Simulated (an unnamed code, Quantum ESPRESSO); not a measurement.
# InP(110), 5 layers: simulated STM images, part 2 of 5

Aim: filled- and empty-state images of InP(110), 5 layers in the Tersoff-Hamann picture.

Quantum ESPRESSO 7.5; plane-wave DFT, PBE, GBRV ultrasoft pseudopotentials; geometry and cross-check by the unnamed code with PAW datasets.

So far. Step 2 (Geometry from the unnamed code): The relaxation lowers the energy by 119 meV an atom. Held were the atoms numbered 5 and 6; the forces quoted are those on the free ones.

## Step 3: Ground state

Both faces are alike, so no dipole correction is needed.

Level of this step: plane-wave DFT, PBE, GBRV ultrasoft pseudopotentials (Quantum ESPRESSO 7.5).

File scf.in:

```
&control
  prefix = 'scf'
  outdir = './out'
  pseudo_dir = './pseudo'
  calculation = 'scf'
  tprnfor = .true.
/
&system
  ibrav = 0
  nat = 10
  ntyp = 2
  ecutwfc = 40
  ecutrho = 200
  occupations = 'smearing'
  smearing = 'gaussian'
  degauss = 0.01
/
&electrons
  conv_thr = 1e-07
  mixing_beta = 0.4
  electron_maxstep = 120
  mixing_mode = 'local-TF'
/
ATOMIC_SPECIES
  In  114.8180  in_pbe_v1.4.uspp.F.UPF
  P   30.9738  p_pbe_v1.5.uspp.F.UPF
CELL_PARAMETERS angstrom
  5.96000000000000 0.00000000000000 0.00000000000000
  0.00000000000000 4.21435641590000 0.00000000000000
  0.00000000000000 0.00000000000000 24.42871283170000
ATOMIC_POSITIONS crystal
  In  0.065443063458 -0.000000000000 0.345447475618
  P   0.275974422357 0.500000000000 0.318594107618
  In  0.492997826608 0.500000000000 0.410804822268
  P   0.743919780476 -0.000000000000 0.414188789225
  In  0.000000000000 0.000000000000 0.500000000000
  P   0.250000000000 0.500000000000 0.500000000000
  In  0.492997826608 0.500000000000 0.589195177732
  P   0.743919780476 -0.000000000000 0.585811210775
  In  0.065443063458 -0.000000000000 0.654552524382
  P   0.275974422357 0.500000000000 0.681405892382
K_POINTS automatic
  4 6 1 0 0 0
```

Launch:

```
> OMP_NUM_THREADS=1 mpirun -n 8 pw.x -nk 2 -in scf.in > scf.out
```

Log:

```text
Program PWSCF v.7.5 starts
[citation notice left out]

     Parallel version (MPI & OpenMP), running on       8 processor cores
     Number of MPI processes:                 8
     Threads/MPI process:                     1

     MPI processes distributed on     1 nodes
[...]
Current dimensions of program PWSCF are:
     Max number of different atomic species (ntypx) = 10
     Max number of k-points (npk) =  40000
     Max angular momentum in pseudopotentials (lmaxx) =  4
     Message from routine setup:
     using ibrav=0 with symmetry is DISCOURAGED, use correct ibrav instead

     K-points division:     npool     =       2
     R & G space division:  proc/nbgrp/npool/nimage =       4
     Subspace diagonalization in iterative solution of the eigenvalue problem:
     a serial algorithm will be used

     Parallelization info
     --------------------
     sticks:   dense  smooth     PW     G-vecs:    dense   smooth      PW
     Min         354     286     82                49383    35347    5502
     Max         356     287     83                49390    35350    5513
     Sum        1421    1145    329               197543   141393   22021

     Using Slab Decomposition

     bravais-lattice index     =            0
     lattice parameter (alat)  =      11.2628  a.u.
     unit-cell volume          =    4140.7090 (a.u.)^3
     number of atoms/cell      =           10
     number of atomic types    =            2
     number of electrons       =        90.00
     number of Kohn-Sham states=           54
     kinetic-energy cutoff     =      40.0000  Ry
     charge density cutoff     =     200.0000  Ry
     scf convergence threshold =      1.0E-07
     mixing beta               =       0.4000
     number of iterations used =            8  local-TF  mixing
     Exchange-correlation=  SLA  PW   PBX  PBC
                           (   1   4   3   4   0   0   0)

     celldm(1)=  11.262768  celldm(2)=   0.000000  celldm(3)=   0.000000
     celldm(4)=   0.000000  celldm(5)=   0.000000  celldm(6)=   0.000000

     crystal axes: (cart. coord. in units of alat)
               a(1) = (   1.000000   0.000000   0.000000 )
               a(2) = (   0.000000   0.707107   0.000000 )
               a(3) = (   0.000000   0.000000   4.098777 )

     reciprocal axes: (cart. coord. in units 2 pi/alat)
               b(1) = (  1.000000  0.000000  0.000000 )
               b(2) = (  0.000000  1.414214  0.000000 )
               b(3) = (  0.000000  0.000000  0.243975 )

     PseudoPot. # 1 for In read from file:
     ./pseudo/in_pbe_v1.4.uspp.F.UPF
     Pseudo is Ultrasoft + core correction, Zval = 13.0
     Generated by new atomic code, or converted to UPF format
     Using radial grid of  889 points,  6 beta functions with:
                l(1) =   0
                l(2) =   0
                l(3) =   1
                l(4) =   1
                l(5) =   2
                l(6) =   2
     Q(r) pseudized with  6 coefficients,  rinner =    1.400   1.400   1.400
                                                       1.400   1.400

     PseudoPot. # 2 for P  read from file:
     ./pseudo/p_pbe_v1.5.uspp.F.UPF
     Pseudo is Ultrasoft + core correction, Zval =  5.0
     Generated by new atomic code, or converted to UPF format
     Using radial grid of  903 points,  6 beta functions with:
                l(1) =   0
                l(2) =   0
                l(3) =   1
                l(4) =   1
                l(5) =   2
                l(6) =   2
     Q(r) pseudized with  8 coefficients,  rinner =    1.300   1.300   1.300
                                                       1.300   1.300

     atomic species   valence    mass     pseudopotential
     In               13.00   114.81800     In( 1.00)
     P                 5.00    30.97380     P ( 1.00)

      4 Sym. Ops. (no inversion) found

   Cartesian axes

     site n.     atom                  positions (alat units)
         1        In     tau(   1) = (   0.0654431   0.0000000   1.4159123  )
         2        P      tau(   2) = (   0.2759744   0.3535534   1.3058463  )
         3        In     tau(   3) = (   0.4929978   0.3535534   1.6837975  )
         4        P      tau(   4) = (   0.7439198   0.0000000   1.6976676  )
         5        In     tau(   5) = (   0.0000000   0.0000000   2.0493887  )
         6        P      tau(   6) = (   0.2500000   0.3535534   2.0493887  )
         7        In     tau(   7) = (   0.4929978   0.3535534   2.4149798  )
         8        P      tau(   8) = (   0.7439198   0.0000000   2.4011097  )
         9        In     tau(   9) = (   0.0654431   0.0000000   2.6828650  )
        10        P      tau(  10) = (   0.2759744   0.3535534   2.7929310  )

     number of k points=    12  Gaussian smearing, width (Ry)=  0.0100
                       cart. coord. in units 2pi/alat
        k(    1) = (   0.0000000   0.0000000   0.0000000), wk =   0.0833333
        k(    2) = (   0.0000000   0.2357023   0.0000000), wk =   0.1666667
        k(    3) = (   0.0000000   0.4714045   0.0000000), wk =   0.1666667
        k(    4) = (   0.0000000  -0.7071068   0.0000000), wk =   0.0833333
        k(    5) = (   0.2500000   0.0000000   0.0000000), wk =   0.1666667
        k(    6) = (   0.2500000   0.2357023   0.0000000), wk =   0.3333333
        k(    7) = (   0.2500000   0.4714045   0.0000000), wk =   0.3333333
        k(    8) = (   0.2500000  -0.7071068   0.0000000), wk =   0.1666667
        k(    9) = (  -0.5000000   0.0000000   0.0000000), wk =   0.0833333
        k(   10) = (  -0.5000000   0.2357023   0.0000000), wk =   0.1666667
        k(   11) = (  -0.5000000   0.4714045   0.0000000), wk =   0.1666667
        k(   12) = (  -0.5000000  -0.7071068   0.0000000), wk =   0.0833333

     Dense  grid:   197543 G-vectors     FFT dimensions: (  54,  36, 216)

     Smooth grid:   141393 G-vectors     FFT dimensions: (  45,  36, 192)

     Initial potential from superposition of free atoms

     starting charge      82.4992, renormalised to      90.0000

     negative rho (up, down):  6.833E-04 0.000E+00
     Starting wfcs are   65 randomized atomic wfcs

     Self-consistent Calculation

     iteration #  1     ecut=    40.00 Ry     beta= 0.40
     Davidson diagonalization with overlap
     ethr =  1.00E-02,  avg # of iterations =  3.5

     negative rho (up, down):  9.536E-03 0.000E+00

[...]
iteration #  7     ecut=    40.00 Ry     beta= 0.40
[...]
negative rho (up, down):  3.490E-02 0.000E+00

[...]
total energy              =    -745.00775838 Ry
     estimated scf accuracy    <       0.00336502 Ry

     iteration #  8     ecut=    40.00 Ry     beta= 0.40
[...]
negative rho (up, down):  2.042E-02 0.000E+00

[...]
total energy              =    -745.00695576 Ry
     estimated scf accuracy    <       0.00219168 Ry

     iteration #  9     ecut=    40.00 Ry     beta= 0.40
[...]
negative rho (up, down):  5.251E-03 0.000E+00

[...]
total energy              =    -745.00645187 Ry
     estimated scf accuracy    <       0.00086342 Ry

     iteration # 10     ecut=    40.00 Ry     beta= 0.40
[...]
c_bands:  1 eigenvalues not converged
[...]
negative rho (up, down):  4.551E-04 0.000E+00

[...]
total energy              =    -745.00661998 Ry
     estimated scf accuracy    <       0.00015533 Ry

     iteration # 11     ecut=    40.00 Ry     beta= 0.40
[...]
negative rho (up, down):  5.136E-04 0.000E+00

[...]
total energy              =    -745.00660826 Ry
     estimated scf accuracy    <       0.00014538 Ry

     iteration # 12     ecut=    40.00 Ry     beta= 0.40
[...]
negative rho (up, down):  4.072E-04 0.000E+00

[...]
total energy              =    -745.00664314 Ry
     estimated scf accuracy    <       0.00000465 Ry

     iteration # 13     ecut=    40.00 Ry     beta= 0.40
[...]
negative rho (up, down):  3.676E-04 0.000E+00

[...]
total energy              =    -745.00664413 Ry
     estimated scf accuracy    <       0.00001204 Ry

     iteration # 14     ecut=    40.00 Ry     beta= 0.40
[...]
negative rho (up, down):  3.342E-04 0.000E+00

[...]
total energy              =    -745.00664774 Ry
     estimated scf accuracy    <       0.00000157 Ry

     iteration # 15     ecut=    40.00 Ry     beta= 0.40
[...]
negative rho (up, down):  3.497E-04 0.000E+00

[...]
total energy              =    -745.00664848 Ry
     estimated scf accuracy    <       0.00000024 Ry

     iteration # 16     ecut=    40.00 Ry     beta= 0.40
[...]
negative rho (up, down):  3.945E-04 0.000E+00

[...]
End of self-consistent calculation

          k = 0.0000 0.0000 0.0000 ( 17623 PWs)   bands (ev):

   -14.5114 -14.5074 -14.4515 -14.4206 -14.3625 -14.3596 -14.3534 -14.3525
   -14.3269 -14.2940 -14.2939 -14.2924 -14.2556 -14.2479 -14.2292 -14.1904
   -14.1858 -14.1760 -14.1713 -14.1703 -14.1605 -14.1128 -14.1024 -14.0981
   -14.0913 -11.1488 -10.5360  -9.7065  -9.2495  -9.1560  -5.5922  -5.0423
    -4.1930  -3.5552  -2.6864  -2.6163  -2.1873  -2.1027  -1.7366  -1.6740
    -1.0334  -0.5912  -0.5492  -0.4726  -0.2281   0.8272   1.7178   1.7224
     2.1290   2.2180   2.6551   3.1953   3.7100   3.9758

          k = 0.0000 0.2357 0.0000 ( 17648 PWs)   bands (ev):

   -14.5091 -14.5034 -14.4450 -14.4207 -14.3725 -14.3663 -14.3583 -14.3571
   -14.3314 -14.3098 -14.2987 -14.2758 -14.2524 -14.2384 -14.2175 -14.1884
   -14.1884 -14.1788 -14.1770 -14.1623 -14.1530 -14.1095 -14.1019 -14.0993
   -14.0960 -10.9601 -10.3645  -9.5573  -9.1469  -9.1126  -5.5663  -5.1034
    -4.3368  -3.6178  -2.8405  -2.6872  -2.6852  -2.3490  -2.2722  -1.7149
    -1.6961  -1.2578  -1.0987  -0.6651  -0.5550   1.6103   2.0318   2.2840
     2.5294   2.7943   3.2127   3.2271   3.4191   3.6059

          k = 0.0000 0.4714 0.0000 ( 17742 PWs)   bands (ev):

   -14.5107 -14.5011 -14.4328 -14.4249 -14.4034 -14.3868 -14.3644 -14.3510
   -14.3369 -14.3273 -14.3119 -14.2538 -14.2343 -14.2244 -14.2038 -14.1906
   -14.1888 -14.1750 -14.1714 -14.1471 -14.1461 -14.1083 -14.1059 -14.1021
   -14.0927 -10.4373  -9.9050  -9.2711  -9.1073  -8.9957  -5.4887  -5.3544
    -4.9510  -4.3479  -3.7738  -3.2316  -2.9432  -2.3705  -2.3595  -2.0531
    -1.6687  -1.6249  -1.4152  -1.1212  -0.7114   1.4884   1.6299   2.2376
     2.3065   2.5382   2.8974   3.1134   3.3119   3.7054

          k = 0.0000-0.7071 0.0000 ( 17716 PWs)   bands (ev):

   -14.5132 -14.5010 -14.4380 -14.4337 -14.4062 -14.3903 -14.3759 -14.3433
   -14.3398 -14.3380 -14.3138 -14.2418 -14.2338 -14.2120 -14.2003 -14.1939
   -14.1867 -14.1667 -14.1639 -14.1441 -14.1407 -14.1106 -14.1105 -14.0977
   -14.0892  -9.8378  -9.6235  -9.4967  -9.0733  -8.9242  -5.4170  -5.2954
    -5.1244  -5.0214  -4.8358  -2.9803  -2.8621  -2.4889  -2.2378  -2.1245
    -1.7043  -1.6124  -1.5601  -1.1640  -0.8179   0.9573   1.4911   1.9952
     2.4165   2.4585   2.5459   2.9530   3.0098   3.9114

          k = 0.2500 0.0000 0.0000 ( 17627 PWs)   bands (ev):

   -14.5195 -14.5147 -14.4429 -14.4172 -14.3561 -14.3529 -14.3507 -14.3505
   -14.3257 -14.2943 -14.2925 -14.2906 -14.2618 -14.2541 -14.2341 -14.1956
   -14.1945 -14.1838 -14.1659 -14.1653 -14.1630 -14.1126 -14.0998 -14.0954
   -14.0908 -10.9403 -10.3755  -9.6960  -9.5663  -9.4535  -5.2445  -5.1725
    -4.4881  -3.5245  -2.8012  -2.3648  -1.9716  -1.7580  -1.5726  -1.4144
    -1.0163  -0.7837  -0.6790  -0.6258  -0.5069   1.4533   1.5112   1.6690
     2.0407   2.0571   2.7024   3.0556   3.3779   4.2736

          k = 0.2500 0.2357 0.0000 ( 17675 PWs)   bands (ev):

   -14.5132 -14.5074 -14.4383 -14.4175 -14.3691 -14.3644 -14.3538 -14.3489
   -14.3276 -14.3112 -14.3004 -14.2745 -14.2576 -14.2438 -14.2245 -14.1981
   -14.1931 -14.1836 -14.1708 -14.1617 -14.1570 -14.1093 -14.1006 -14.0981
   -14.0950 -10.7594 -10.2098  -9.5669  -9.4509  -9.3317  -5.2278  -5.2147
    -4.5564  -3.7740  -3.2080  -2.5939  -2.4813  -2.2040  -1.9053  -1.6337
    -1.6143  -1.2854  -1.1669  -0.6336  -0.5362   1.7753   2.1124   2.1625
     2.3800   2.6719   3.1461   3.4401   3.7879   4.2573

[...]
the Fermi energy is     0.2994 ev

!    total energy              =    -745.00664842 Ry
     estimated scf accuracy    <       0.00000010 Ry
     smearing contrib. (-TS)   =      -0.00000000 Ry
     internal energy E=F+TS    =    -745.00664842 Ry

     The total energy is F=E-TS. E is the sum of the following terms:
     one-electron contribution =   -3338.32626338 Ry
     hartree contribution      =    1707.07004466 Ry
     xc contribution           =    -218.27463924 Ry
     ewald contribution        =    1104.52420953 Ry

     convergence has been achieved in  16 iterations

     negative rho (up, down):  3.945E-04 0.000E+00

     Forces acting on atoms (cartesian axes, Ry/au):

     atom    1 type  1   force =     0.00018415    0.00000000    0.00000243
     atom    2 type  2   force =    -0.00021190    0.00000000    0.00041905
     atom    3 type  1   force =    -0.00009728    0.00000000   -0.00013810
     atom    4 type  2   force =     0.00015016    0.00000000    0.00000177
     atom    5 type  1   force =    -0.00506315    0.00000000    0.00000000
     atom    6 type  2   force =     0.00501289    0.00000000    0.00000000
     atom    7 type  1   force =    -0.00009728   -0.00000000    0.00013810
     atom    8 type  2   force =     0.00015016    0.00000000   -0.00000177
     atom    9 type  1   force =     0.00018415    0.00000000   -0.00000243
     atom   10 type  2   force =    -0.00021190   -0.00000000   -0.00041905

     Total force =     0.007168     Total SCF correction =     0.000349

[...]
=------------------------------------------------------------------------------=
   JOB DONE.
=------------------------------------------------------------------------------=
```

This step gave:

* free energy: -10136.3318 eV
* Fermi energy: 0.2994 eV

## Step 4: Electrostatic potential

The electrostatic potential (plot_num = 11) is written and averaged over planes.

File pot.in:

```
&inputpp
  prefix = 'scf'
  outdir = './out'
  filplot = 'pot.dat'
  plot_num = 11
/
```

Launch:

```
> OMP_NUM_THREADS=1 mpirun -n 8 pp.x -in pot.in > pot.out
```

Log:

```text
[banner, memory and clock lines left out]
Program POST-PROC v.7.5 starts

          URL

     ./out/scf.save/

     IMPORTANT: XC functional enforced from input :
     Exchange-correlation= PBE
                           (   1   4   3   4   0   0   0)
     Any further DFT definition will be discarded
     Please, verify this is what you really want

     negative rho (up, down):  3.945E-04 0.000E+00

     Calling punch_plot, plot_num =  11
     Writing data to file  pot.dat
     Message from routine chdens:
     namelist plot not found or invalid, exiting
```

Numbers from this step:

- slope of the potential above: 6.63e-5 eV/Å
- upper vacuum line continued to the top atoms, over the Fermi level: 4.676 eV
- slope of the potential below: -4.83e-5 eV/Å
- lower vacuum line continued to the bottom atoms, over the Fermi level: 4.677 eV
- vacuum level at the upper face over a Fermi level inside the gap: 4.677 eV
- vacuum level at the lower face over a Fermi level inside the gap: 4.677 eV

The potential energy, planar mean oscillates, so the rows of the table below give means over windows of 2.04 Å about each position, cut where the curve ends. Its maxima inside the range that stand out by 2 % of the span (Å: eV): 9.2: -2.60, 11.2: 0.446, 13.2: 0.446, 15.3: -2.60. Its minima: 8.0: -6.99, 10.1: -9.86, 12.2: -9.53, 14.4: -9.86, 16.4: -6.99.

Electrostatic potential energy of an electron; zero at the Fermi level, which the smearing puts inside the gap. Potential energy, planar mean against z; means over each step:

| z (Å) | potential energy, planar mean (eV) |
| --- | --- |
| 1.02 | 4.68 |
| 3.06 | 4.68 |
| 5.10 | 4.64 |
| 7.14 | -0.174 |
| 9.18 | -5.57 |
| 11.22 | -4.17 |
| 13.26 | -4.18 |
| 15.30 | -5.51 |
| 17.34 | 0.113 |
| 19.38 | 4.65 |
| 21.42 | 4.68 |
| 23.46 | 4.68 |

The vacuum is flat to 0.1 meV/Å, so its level is well defined. Inside the slab the curve depends on the local part of the pseudopotentials; only the vacuum level has a meaning of its own.

(Continued in part 3 of 5.)

[Logs are printed without paths, hosts, clocks, repeated set-up lines and the standing remarks that a program may print on its own settings, such as how far it seeks lower states.]

[Hosts, paths, dates, database ids (printed as entryN), source tags and the programs' standing remarks are cut or masked in the printed files.]

[Maps of the electrostatic potential energy from the unnamed code leave out the sawtooth potential of an applied field or a dipole correction, so their vacuum need not be flat; planar profiles and work functions include it.]
